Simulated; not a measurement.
# AlP (111), zinc blende: a film clamped to its substrate

A thin film takes the in-plane lattice of its substrate and is free along the normal. How do the free axis and the stress follow the misfit? The strained cell has c along the film normal; unstrained it is a = 3.8680 Å, b = 3.8680 Å, c = 9.4747 Å, α = 90.00°, β = 90.00°, γ = 120.00°, with 6 atoms.

Calculated with an electronic-structure code, PBEsol, PAW files of the set soft_1, cutoff 600 eV, Fermi–Dirac smearing 0.02 eV, k-mesh 8×8×3, no spin polarisation, no spin-orbit coupling.

Relaxed positions at 0 %:

```csv
atom,x,y,z
P,0.0000,0.0000,0.7500
P,0.3333,0.6667,0.0833
P,0.6667,0.3333,0.4167
Al,0.0000,0.0000,0.0000
Al,0.3333,0.6667,0.3333
Al,0.6667,0.3333,0.6667
```

| ε∥ (%) | a (Å) | c (Å) | ε⊥ (%) | σ (GPa, tension positive) |
| --- | --- | --- | --- | --- |
| −3 | 3.7520 | 9.6429 | 1.776 | −6.05 |
| −2 | 3.7906 | 9.5852 | 1.166 | −3.94 |
| −1 | 3.8293 | 9.5287 | 0.571 | −1.93 |
| 0 | 3.8680 | 9.4747 | 0.000 | −0.01 |
| 1 | 3.9067 | 9.4207 | −0.569 | 1.80 |
| 3 | 3.9841 | 9.3205 | −1.627 | 5.12 |

**Question.** A film of this kind shows the reflection with d = c/9 at 2θ = 95.450° (Cu Kα1, λ = 1.5406 Å). What are its in-plane strain and stress?

Least squares with y = y0 + y1 ε + y2 ε² (ε in %) gives ε⊥ = −0.005 + (−0.5675) ε + (0.0088) ε² and σ = −0.01 + (1.862) ε + (−0.050) ε² GPa. The linear terms put the ratio of free to applied strain at −0.568 and the biaxial modulus at 186 GPa.

Bragg's law gives c = 9λ/(2 sin θ) = 9.3695 Å, so ε⊥ = −1.110 %. Solving the quadratic for the root near zero gives ε∥ = 2.01 % and σ = 3.53 GPa. The run was made at +2 % and its stress is 3.52 GPa.

The negative ε² term means that the crystal stiffens in compression and softens in tension.

Wall times in the study that this comes from, which may hold more runs than are used here (PBEsol, AlP, cutoff 600 eV), all on 8 threads of Arm Neoverse N1, shared host:

| run | atoms | k-mesh | runs | wall time |
| --- | --- | --- | --- | --- |
| cell relaxation | 2 | 9×9×9 | 1 | 3.1 s |
| cell relaxation and bands | 6 | 8×8×3 | 7 | 9.9 to 27 s each |

[Logs are printed without paths, hosts, clocks, repeated set-up lines and the standing remarks that a program may print on its own settings, such as how far it seeks lower states.]
